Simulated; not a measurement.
Computed results, one entry a study.

### ZnCd2S2O: relaxing a made-up structure

It takes space group P-3m1 (No. 164, trigonal). The conventional cell has a = 3.566 Å, b = 3.566 Å, c = 8.699 Å, α = 90.00°, β = 90.00°, γ = 120.00°. Nearest to Cd lie 3 O at 2.42 Å and 3 S at 2.65 Å. Nearest to Zn lie 6 S at 2.49 Å. S has 3 Zn at 2.49 Å and 3 Cd at 2.65 Å nearest. O has 6 Cd at 2.42 Å nearest. Farther neighbours and most contacts between anions are not listed.

| Quantity | Value |
| --- | --- |
| method | DFT, PBEsol, plane-wave PAW, files of the set soft_1, scalar-relativistic, no spin, cell and ions relaxed at zero pressure; PAW set soft_1 (and 1 further level or step) |
| program | unnamed code |
| settings of one run | cutoff 420 eV, 8×8×3 k-mesh, Fermi-Dirac occupations, smearing width 0.05 eV, PAW set soft 1 |
| cost | 2 runs, 29 s in all on 4 threads of Intel Xeon at 2.60GHz (Ice Lake), shared host (the runs of this entry) |
| notes | Bands cross the Fermi level, so it is a metal or semimetal at this level. Semilocal functionals can close a small real gap, so this isn’t settled for compounds with anions. |
| space group, relaxed | P-3m1 |
| conventional cell | a = 3.566, b = 3.566, c = 8.699 Å; α = 90.0°, β = 90.0°, γ = 120.0° |
| volume per atom | 15.96 Å³ (guess 19.06) |

ZnCd2S2O relaxes to P-3m1 with a = 3.566, b = 3.566 and c = 8.699 Å. The guessed volume was 19 % too large.

[Hosts, paths, dates, database ids (printed as entryN), source tags and the programs' standing remarks are cut or masked in the printed files.]
